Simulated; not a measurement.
## CN and OH on Al(111), fcc start, 2x2 cell: work function, bands and core levels

Wanted: core-level shifts and unfolded surface bands for CN and OH on Al(111), fcc start, 2x2 cell.

Program: an electronic-structure code. Level of theory: DFT, PBE, plane-wave PAW, default files, scalar-relativistic. Results are calculated unless marked as measured.

## Step 1: The structure

The cell holds 4 atoms: 4 Al. Cell: a = 2.857 Å, b = 2.857 Å, c = 21.997 Å, α = 90.0°, β = 90.0°, γ = 60.0°. It derives from Al. Vacuum lies along c.

## Step 2: The clean face

The clean face is the reference for what the added atoms change.

File input.yaml:

```yaml
crystal:
  lattice:
    - [2.856711396, 0.0, 0.0]
    - [1.428355698, 2.4739846402, 0.0]
    - [0.0, 0.0, 21.9974852626]
  atoms:
    - { symbol: Al, position: [0.0, 0.0, 0.659051937] }
    - { symbol: Al, position: [0.666666667, 0.666666667, 0.553017312] }
    - { symbol: Al, position: [0.333333333, 0.333333333, 0.446982688] }
    - { symbol: Al, position: [0.0, 0.0, 0.340948063] }
kpoints:
  mp_grid: { grid: [18, 18, 1] }
scf:
  occupations: { method: fermi_dirac, width: 0.05 }
  n_extra_bands: 12
hamiltonian:
  xc: pbe
  pseudopotentials: { kind: paw }
output:
  forces: true
  write_potential: true
  volumetric_format: []
  dos:
    projected: true
    de: 0.05
    e_range: [-30, 12]
    method: { smearing: { sigma: 0.1, scheme: gaussian } }
efield:
  axis: 3
  dipole_correction: true
relax:
  f_tol: 0.03
  max_steps: 50
  constraints: [{ sites: [2, 3] }]
```

Launch:

```console
dft run input.yaml --threads 4 --pin off --max-ram 12288MiB --backend cpu --events-out ev --progress --plain --runs-dir out
```

Numbers of over 12 decimals in the logs are rounded to 6 here.

The log of the run:

```text
scf.n_extra_bands = 12 over 6 filled bands (N_el = 12.0): the run solves 18 bands
Engine: dft, aarch64-unknown-linux-gnu
Pseudopotentials: kind: paw
Pseudopotential: Al, paw, valence charge 3, recommended cutoff 420 eV (normal), Al.paw
Functional definition: PBE
  parameter kappa = 0.804
  parameter beta = 0.066725
  exchange = pbe_x(kappa = kappa, mu = beta*pi^2/3)
  correlation = pbe_c(beta = beta)
Crystal: 4 atoms, lattice volume = 155.466 Å³
Basis set: ecut = 420 eV, 3061 PW (Γ), exchange–correlation on 40×40×300 points (8 copies of the dense FFT grid, shifted against one another)
Bands: 18, of which v1, the nominal top of the filled ones, is band 6 counted from 1 (5 counted from 0)
Symmetry: 6 space group operations
k-points: 37 of 324 (time reversal used)
Non-local potential: Al, projectors of the file, l = 0: 2, l = 1: 2, l = 2: 1
PAW form: soft (Blöchl's): semilocal exchange-correlation on the pseudo side does not see the compensation charge
PAW one-centre angular grid: Al, 110 points (default); XC on 64 Gauss nodes
Initial density: superposition of atomic densities (neutral atoms: chi_scale 0, normalization atom), corrected by the library's trained network
Initial wavefunctions: pseudopotential atomic-orbital guess
Functional: x = pbe(κ = 0.804, μ = 0.219515), c = pbe(β = 0.066725)
SCF iter   1: F=—  HF=-2149.258713 eV  |F-HF|=—  |Δ(HF+E_count)|=         —  Δρ=1.41e-3  dr2=3.94e-2  ethr=1.77e-3  p=0.000 e·Å  D=4.05e-14 V/Å  ΔV_dip=-0.00 eV  dr2_dipole=4.36e-8  V_vac-E_F(+/−)=3.98/3.98 eV  ⟨swp⟩=8.9  Hψ=5531  notcnv=0  defer=60
efield: sawtooth ramp at fractional position 0.9500 (placed from the atoms, in the widest stretch of the axis that holds none; the zero of the levels goes with the place), width 0.1000; the density the first Hamiltonian is built on has a dipole p = 0.000 e·Å; the dipole correction subtracts the counter field D = 4.05e-14 V/Å, which shifts the + side's vacuum level by -0.00 eV against the − side's; the planar-averaged density in the ramp window peaks in size at 1.0e-4 e/Å³
preconditioner: auto → LDOS  [metal: Δε(μ)=0.020 eV  Ē_g=9.222 eV  σ=0.050 eV  W_gap=0.10  n_scr=12 (ndim 8)  ℏωp=10.3 eV  f_vac=0.460  D(μ)=2.35/eV (n_scr^D=10)  β→1.0]
SCF iter   2: F=—  HF=-2149.256720 eV  |F-HF|=—  |Δ(HF+E_count)|=   1.99e-3  Δρ=5.84e-4  dr2=1.65e-3  ethr=3.28e-4  p=0.000 e·Å  D=3.69e-7 V/Å  ΔV_dip=-0.00 eV  dr2_dipole=3.10e-8  V_vac-E_F(+/−)=4.06/4.06 eV  ⟨swp⟩=2.3  Hψ=1138  notcnv=0  defer=152
SCF iter   3: F=—  HF=-2149.256719 eV  |F-HF|=—  |Δ(HF+E_count)|=   7.63e-7  Δρ=2.84e-4  dr2=7.99e-4  ethr=1.38e-5  p=-0.000 e·Å  D=-4.83e-7 V/Å  ΔV_dip=0.00 eV  dr2_dipole=4.70e-10  V_vac-E_F(+/−)=4.05/4.05 eV  ⟨swp⟩=2.7  Hψ=806  notcnv=0  defer=154
iter 4 did not close the SCF: its close was put off for the readings that it lacked (scf_convergence_deferred on its scf_iter line)
SCF iter   4: F=-2149.256638 eV  HF=-2149.256644 eV  |F-HF|=6.16e-6  |Δ(HF+E_count)|=   7.53e-5  Δρ=4.38e-5  dr2=1.20e-5  ethr=6.66e-6  p=0.000 e·Å  D=5.13e-8 V/Å  ΔV_dip=-0.00 eV  dr2_dipole=4.01e-11  V_vac-E_F(+/−)=4.05/4.05 eV  ⟨swp⟩=2.0  Hψ=650  notcnv=0  defer=154
iter 5 did not close the SCF: its close was put off for the readings that it lacked (scf_convergence_deferred on its scf_iter line)
SCF iter   5: F=-2149.256645 eV  HF=-2149.256645 eV  |F-HF|=1.73e-7  |Δ(HF+E_count)|=   9.80e-7  Δρ=9.72e-6  dr2=3.26e-7  ethr=1.00e-7  p=0.000 e·Å  D=7.69e-8 V/Å  ΔV_dip=-0.00 eV  dr2_dipole=1.19e-11  V_vac-E_F(+/−)=4.05/4.05 eV  ⟨swp⟩=2.3  Hψ=844  notcnv=0  defer=154
SCF iter   6: F=-2149.256645 eV  HF=-2149.256645 eV  |F-HF|=1.17e-8  |Δ(HF+E_count)|=   2.90e-7  Δρ=2.22e-6  dr2=4.27e-8  ethr=2.71e-9  p=0.000 e·Å  D=3.57e-8 V/Å  ΔV_dip=-0.00 eV  dr2_dipole=2.31e-13  V_vac-E_F(+/−)=4.05/4.05 eV  ⟨swp⟩=13.1  Hψ=4827  notcnv=0
SCF 1 converged in 6 iterations: F = -2149.256645 eV  dr2 = 4.27e-8
  greatest PAW one-centre occupation: 0.464 electrons in one spin orbital (limit 2), on the Al atom at site 3 (counted from 0), in its partial waves of l = 0
relax step   1: F+E_penalty+E_count = -2149.25664547 eV  Δ(F+E_penalty+E_count) = +0.000e0 eV  max|allowed force component| = 1.258e-1 eV/Å  Δτ_max = 0.0000 Å  (6 SCF iters, dr2 threshold 2.25e-5 eV, accepted)
Initial density: handed on by an earlier stage of this run
Initial wavefunctions: those handed on with the density
iter 1 solved again at ethr=1.70e-4 eV; its pass at ethr=3.10e-3 eV (dr2=2.04e-2 eV) is discarded
SCF iter   1: F=—  HF=-2149.260152 eV  |F-HF|=—  |Δ(HF+E_count)|=         —  Δρ=9.79e-4  dr2=2.04e-2  ethr=1.70e-4  p=0.000 e·Å  D=3.54e-8 V/Å  ΔV_dip=-0.00 eV  dr2_dipole=3.78e-3  V_vac-E_F(+/−)=4.04/4.04 eV  ⟨swp⟩=1.9  Hψ=2783  notcnv=0  defer=170
efield: sawtooth ramp at fractional position 0.9500 (handed on by an earlier solve), width 0.1000; the density the first Hamiltonian is built on has a dipole p = 0.000 e·Å; the dipole correction subtracts the counter field D = 3.54e-8 V/Å, which shifts the + side's vacuum level by -0.00 eV against the − side's; the planar-averaged density in the ramp window peaks in size at 3.2e-6 e/Å³
preconditioner: auto → LDOS  [metal: Δε(μ)=0.019 eV  Ē_g=9.219 eV  σ=0.050 eV  W_gap=0.10  n_scr=12 (ndim 8)  ℏωp=10.3 eV  f_vac=0.459  D(μ)=2.31/eV (n_scr^D=10)  β→1.0]
SCF iter   2: F=—  HF=-2149.258723 eV  |F-HF|=—  |Δ(HF+E_count)|=   1.43e-3  Δρ=5.60e-4  dr2=2.00e-3  ethr=1.70e-4  p=-0.000 e·Å  D=-6.16e-5 V/Å  ΔV_dip=0.00 eV  dr2_dipole=4.09e-4  V_vac-E_F(+/−)=4.03/4.03 eV  ⟨swp⟩=2.0  Hψ=657  notcnv=0  defer=170
SCF iter   3: F=—  HF=-2149.258476 eV  |F-HF|=—  |Δ(HF+E_count)|=   2.47e-4  Δρ=2.33e-4  dr2=6.11e-4  ethr=1.67e-5  p=0.000 e·Å  D=1.44e-4 V/Å  ΔV_dip=-0.00 eV  dr2_dipole=5.71e-5  V_vac-E_F(+/−)=4.03/4.03 eV  ⟨swp⟩=2.2  Hψ=835  notcnv=0  defer=170
SCF iter   4: F=—  HF=-2149.258431 eV  |F-HF|=—  |Δ(HF+E_count)|=   4.47e-5  Δρ=2.18e-5  dr2=2.16e-6  ethr=5.09e-6  p=0.000 e·Å  D=1.96e-4 V/Å  ΔV_dip=-0.00 eV  dr2_dipole=7.74e-7  V_vac-E_F(+/−)=4.02/4.03 eV  ⟨swp⟩=1.7  Hψ=652  notcnv=0  defer=170
SCF iter   5: F=-2149.258434 eV  HF=-2149.258434 eV  |F-HF|=2.43e-7  |Δ(HF+E_count)|=   3.20e-6  Δρ=8.48e-6  dr2=4.65e-7  ethr=8.25e-9  p=0.000 e·Å  D=2.20e-4 V/Å  ΔV_dip=-0.00 eV  dr2_dipole=3.25e-9  V_vac-E_F(+/−)=4.02/4.03 eV  ⟨swp⟩=16.1  Hψ=4941  notcnv=0
SCF 2 converged in 5 iterations: F = -2149.258434 eV  dr2 = 4.65e-7
  greatest PAW one-centre occupation: 0.464 electrons in one spin orbital (limit 2), on the Al atom at site 0 (counted from 0), in its partial waves of l = 0
relax step   2: F+E_penalty+E_count = -2149.25843415 eV  Δ(F+E_penalty+E_count) = -1.789e-3 eV  max|allowed force component| = 3.864e-2 eV/Å  Δτ_max = 0.0430 Å  (5 SCF iters, dr2 threshold 9.90e-7 eV, accepted)
SCF iter   1: F=—  HF=-2149.258630 eV  |F-HF|=—  |Δ(HF+E_count)|=         —  Δρ=1.96e-4  dr2=6.71e-4  ethr=3.98e-5  p=0.000 e·Å  D=2.20e-4 V/Å  ΔV_dip=-0.00 eV  dr2_dipole=1.14e-4  V_vac-E_F(+/−)=4.03/4.03 eV  ⟨swp⟩=2.6  Hψ=1719  notcnv=0  defer=166
efield: sawtooth ramp at fractional position 0.9500 (handed on by an earlier solve), width 0.1000; the density the first Hamiltonian is built on has a dipole p = 0.000 e·Å; the dipole correction subtracts the counter field D = 2.20e-4 V/Å, which shifts the + side's vacuum level by -0.00 eV against the − side's; the planar-averaged density in the ramp window peaks in size at 3.0e-6 e/Å³
preconditioner: auto → LDOS  [metal: Δε(μ)=0.036 eV  Ē_g=9.212 eV  σ=0.050 eV  W_gap=0.17  n_scr=12 (ndim 8)  ℏωp=10.3 eV  f_vac=0.460  D(μ)=2.30/eV (n_scr^D=10)  β→1.0]
SCF iter   2: F=—  HF=-2149.258555 eV  |F-HF|=—  |Δ(HF+E_count)|=   7.51e-5  Δρ=1.40e-4  dr2=1.00e-4  ethr=5.59e-6  p=0.000 e·Å  D=2.48e-4 V/Å  ΔV_dip=-0.01 eV  dr2_dipole=1.07e-5  V_vac-E_F(+/−)=4.02/4.03 eV  ⟨swp⟩=1.4  Hψ=1001  notcnv=0  defer=166
SCF iter   3: F=—  HF=-2149.258548 eV  |F-HF|=—  |Δ(HF+E_count)|=   6.99e-6  Δρ=2.71e-5  dr2=1.23e-5  ethr=8.37e-7  p=0.000 e·Å  D=1.56e-4 V/Å  ΔV_dip=-0.00 eV  dr2_dipole=3.28e-6  V_vac-E_F(+/−)=4.02/4.03 eV  ⟨swp⟩=2.5  Hψ=777  notcnv=0  defer=166
SCF iter   4: F=—  HF=-2149.258574 eV  |F-HF|=—  |Δ(HF+E_count)|=   2.55e-5  Δρ=8.01e-6  dr2=1.25e-6  ethr=1.03e-7  p=0.000 e·Å  D=1.22e-4 V/Å  ΔV_dip=-0.00 eV  dr2_dipole=2.57e-7  V_vac-E_F(+/−)=4.02/4.03 eV  ⟨swp⟩=1.5  Hψ=538  notcnv=0  defer=166
SCF iter   5: F=-2149.258574 eV  HF=-2149.258574 eV  |F-HF|=5.18e-9  |Δ(HF+E_count)|=   2.66e-8  Δρ=1.91e-6  dr2=2.39e-8  ethr=8.33e-10  p=0.000 e·Å  D=1.18e-4 V/Å  ΔV_dip=-0.00 eV  dr2_dipole=6.99e-9  V_vac-E_F(+/−)=4.02/4.03 eV  ⟨swp⟩=11.8  Hψ=4067  notcnv=0
SCF 3 converged in 5 iterations: F = -2149.258574 eV  dr2 = 2.39e-8
relax step   3: F+E_penalty+E_count = -2149.25857386 eV  Δ(F+E_penalty+E_count) = -1.397e-4 eV  max|allowed force component| = 3.446e-3 eV/Å  Δτ_max = 0.0055 Å  (5 SCF iters, accepted)
NSCF: frozen V_eff on 37 k-points
the band table was solved once a step of the walk had ended and its energy, with any forces and stress, was formed, with the checks that follow a solve (5972 applications of the Hamiltonian). They found nothing against the state; the energy, forces and stress were not computed again (output.eigenvalues in the input reference)
WARN: The input density's exchange-correlation potential varies sharply where the density is thin. Do not read a vacuum level from v_tot or v_xc, or from such a field of the output density. On a cell that repeats whose density bears no net charge and no dipole along the vacuum's axis use v_es (v_loc + v_h of the components); under efield.dipole_correction with no amplitude use v_es + v_field, which holds any external [...]
SCF converged after 5 iterations
Free energy (F): -2149.258574 eV
Harris-Foulkes:  -2149.258574 eV  (|F-HF|=5.18e-9)
Internal energy: -2149.240118 eV  (E = F + TS)
E sigma→0 (E₀):  -2149.249346 eV
Entropy (-TS):   -0.018456 eV (-4.614 meV/atom)
Fermi energy:    1.109540 eV
Dipole field:    D = -0.000010 V/Å  (p = -0.000008 e·Å, saw-weighted, corrected)
Work function:   Φ+ = 4.0248 eV   Φ− = 4.0246 eV
Levels:          The Fermi level and band energies are counted from a zero that moves with the ramp; work functions are not
--- Per-component energies (eV) ---
  E_band       = -36.810086
  E_kinetic    = 87.737833
  E_local      = -2239.659421  (includes V_loc(G=0)·N_el)
  E_nonlocal   = 41.740702
  E_hartree    = 1100.516776
  E_xc         = -156.907734
  E_vxc        = -113.085475  (∫ρ·V_xc dr)
  E_paw        = -1869.248704  (= ΣΔE_a)
  E_vpaw       = -14.574711  (= ΣTr[D̂ρ^β])
  E_aug_tail   = -0.000009  (compensation charges beyond the density's cutoff)
  E_efield     = 0.000000  (sawtooth field / dipole correction)
  E_vefield    = -0.000002  (∫n·V_field dr)
  E_ewald      = 886.580439
  E_smearing   = -0.018456  (= −TS)
  E_closure    = -0.000000  (closes the sum)
  Σ components = -2149.258574   (vs F -2149.258574, Δ=0.00e0)
--- Forces (eV/Å), atoms counted from 1 ---
  atom   1  Al     0.00000000    -0.00000000     0.00344603
  atom   2  Al    -0.00000000    -0.00000000    -0.00254948
  atom   3  Al     0.00000000     0.00000000     0.02729552
  atom   4  Al     0.00000000     0.00000000    -0.02816870
  max |Σ_I F_I| component: 2.34e-5 eV/Å
--- Band table (eV; the first three rows and the last of 37) ---
  k-point 0: bands = [... 2 lower, -7.0033, -4.7404, -2.2777, 0.6417, 3.2028, 4.6949, 5.0658, 6.6550, ... 8 higher]
  k-point 1: bands = [... 2 lower, -6.9298, -4.6670, -2.2078, 0.7114, 3.2724, 4.7676, 5.1396, 6.7259, ... 8 higher]
  k-point 2: bands = [... 2 lower, -6.7096, -4.4473, -1.9983, 0.9193, 3.4787, 4.9838, 5.3596, 6.9304, ... 8 higher]
  k-point 36: bands = [... 2 lower, -1.8675, -0.9567, -0.9490, -0.8224, 0.4838, 0.4847, 1.5028, 3.0262, ... 8 higher]
--- Relaxed structure (3 steps of the walk, 3 accepted, 0 SCFs on fresh bases) ---
  F+E_penalty+E_count = -2149.25857386 eV   max|allowed force component| = 3.446e-3 eV/Å
  atoms:
    - { symbol: Al, position: [-1.1031552395602775e-18, 0, 0.657762] }
    - { symbol: Al, position: [0.666667, 0.666667, 0.551293] }
    - { symbol: Al, position: [0.333333, 0.333333, 0.446983] }
    - { symbol: Al, position: [0.0, 0.0, 0.340948] }
```

It took 6.6 s on 4 threads of Arm Neoverse V1, shared host; peak memory 0.42 GiB; 25 s of CPU time.

Relaxation path:

| step | energy less that of the first step (eV) | largest force component (eV/Å) |
| --- | --- | --- |
| 1 | 0.0000 | 0.1258 |
| 2 | -0.0018 | 0.0386 |
| 3 | -0.0019 | 0.0034 |

Forces are held to the 6 operations that the run works with; a distortion that breaks them can't arise in this run.

The atoms that moved most (Å):

| atom | dx | dy | dz | length |
| --- | --- | --- | --- | --- |
| Al2 | 0.000 | 0.000 | -0.038 | 0.038 |
| Al1 | 0.000 | 0.000 | -0.028 | 0.028 |

The relaxed structure:

```cif
data_structure
_symmetry_space_group_name_H-M 'P 1'
_symmetry_Int_Tables_number 1
_cell_length_a 2.8567
_cell_length_b 2.8567
_cell_length_c 21.9975
_cell_angle_alpha 90.000
_cell_angle_beta 90.000
_cell_angle_gamma 60.000
_cell_volume 155.47
loop_
_atom_site_label
_atom_site_type_symbol
_atom_site_fract_x
_atom_site_fract_y
_atom_site_fract_z
_atom_site_occupancy
Al1 Al 0.00000 0.00000 0.65776 1
Al2 Al 0.66667 0.66667 0.55129 1
Al3 Al 0.33333 0.33333 0.44698 1
Al4 Al 0.00000 0.00000 0.34095 1
```

Numbers from this step:

| Quantity | Value |
| --- | --- |
| free energy | -2149.2586 eV |
| energy at zero smearing | -2149.2493 eV |
| smearing term TS | 0.01846 eV |
| Fermi energy | 1.110 eV |
| symmetry operations | 6 |
| zero of energy | Fermi level |
| share of occupied states in no projected shell | 0.0161 of the occupied states in the window |
| DOS at the Fermi level | 2.296 states/eV/cell |
| work function, upper face | 4.024 eV |
| work function, lower face | 4.026 eV |

This run's widths, added to any smearing of the DOS itself: Gaussian 0.6 eV, Lorentzian 0.1 eV plus 0.03 an eV of depth. The intensity by binding energy, zero at the Fermi level; values in % of the maximum within 13 eV:

| binding energy (eV) | 21.2 eV | 150 eV | 1486.7 eV | 2150 eV | 5414.7 eV |
| --- | --- | --- | --- | --- | --- |
| -1 | 2.31 | 2.28 | 2.30 | 2.29 | 2.28 |
| 0 | 63.9 | 63.1 | 63.8 | 63.6 | 63.3 |
| 1 | 97.1 | 95.1 | 99.2 | 99.3 | 99.5 |
| 2 | 86.4 | 88.1 | 76.4 | 74.7 | 71.7 |
| 3 | 97.2 | 98.1 | 88.7 | 87.1 | 84.5 |
| 4 | 85.6 | 83.7 | 86.7 | 86.7 | 86.7 |
| 5 | 83.0 | 79.9 | 88.6 | 89.3 | 90.4 |
| 6 | 69.1 | 66.7 | 73.2 | 73.7 | 74.5 |
| 7 | 60.9 | 58.8 | 63.7 | 64.0 | 64.5 |
| 8 | 53.3 | 50.8 | 57.6 | 58.1 | 59.0 |
| 9 | 40.5 | 38.1 | 45.4 | 46.1 | 47.2 |
| 10 | 26.6 | 24.0 | 32.5 | 33.4 | 34.9 |
| 11 | 9.27 | 8.08 | 12.4 | 12.9 | 13.7 |
| 12 | - | 1.57 | 2.06 | 2.11 | 2.20 |

From the Fermi level. The planar mean, electrostatic potential by z:

| z (Å) | planar mean, electrostatic potential (eV) |
| --- | --- |
| 0.0 | 4.02 |
| 0.5 | 4.03 |
| 1.0 | 4.03 |
| 1.5 | 4.03 |
| 2.0 | 4.03 |
| 2.5 | 4.03 |
| 3.0 | 4.03 |
| 3.5 | 4.02 |
| 4.0 | 4.02 |
| 4.5 | 3.99 |
| 5.0 | 3.92 |
| 5.5 | 3.66 |
| 6.0 | 2.77 |
| 6.5 | -0.166 |
| 7.0 | -5.99 |
| 7.5 | -7.28 |
| 8.0 | -6.06 |
| 8.5 | -1.03 |
| 9.0 | -2.52 |
| 9.5 | -6.97 |
| 10.0 | -7.33 |
| 10.5 | -4.50 |
| 11.0 | -0.699 |
| 11.5 | -4.94 |
| 12.0 | -7.37 |
| 12.5 | -6.81 |
| 13.0 | -2.08 |
| 13.5 | -1.21 |
| 14.0 | -6.27 |
| 14.5 | -7.28 |
| 15.0 | -5.74 |
| 15.5 | 0.130 |
| 16.0 | 2.86 |
| 16.5 | 3.68 |
| 17.0 | 3.92 |
| 17.5 | 3.99 |
| 18.0 | 4.01 |
| 18.5 | 4.02 |
| 19.0 | 4.02 |
| 19.5 | 4.02 |
| 20.0 | 4.02 |
| 20.5 | 4.02 |
| 21.0 | 4.02 |
| 21.5 | 4.02 |

Recipe: projected DOS times atomic cross section and asymmetry factor (linear light, 54.7° from the polarisation), occupied states only, Fermi edge at 300 K, a Lorentzian width of 0.1 eV growing by 0.03 eV per eV of binding energy, and a resolution of 0.6 eV. Each atom is damped by exp[−depth/(λ cos θ)], θ = 30° from the normal, λ from the universal curve. Curves are cut 10 eV under the photon energy, above any shell that the free atom's threshold puts out of reach, or at the lower edge of the window: 11.2 eV at 21.2 eV, 12.6 eV at 150 eV, 12.6 eV at 1486.7 eV, 12.6 eV at 2150 eV and 12.6 eV at 5414.7 eV. Matrix elements of the solid and inelastic losses aren't modelled, nor non-dipole terms, which matter above 3 keV.

Share of each shell in the spectrum's area (%), by photon energy:

| shell | 21.2 eV | 150 eV | 1486.7 eV | 2150 eV | 5414.7 eV |
| --- | --- | --- | --- | --- | --- |
| Al 3s | 52.1 | 43.1 | 81.2 | 85.8 | 93.5 |
| Al 3p | 47.9 | 56.9 | 18.8 | 14.2 | 6.5 |

At the Fermi level the DOS is 2.30 states/eV a cell, and on the broadened curves Al 3p holds 60 % of the total there.

(Continued in part 2 of 4.)

[Logs are printed without paths, hosts, clocks, repeated set-up lines and the standing remarks that a program may print on its own settings, such as how far it seeks lower states.]

[Hosts, paths, dates, database ids (printed as entryN), source tags and the programs' standing remarks are cut or masked in the printed files.]

[Maps of the electrostatic potential energy from the program leave out the sawtooth potential of an applied field or a dipole correction, so their vacuum need not be flat; work functions include it.]
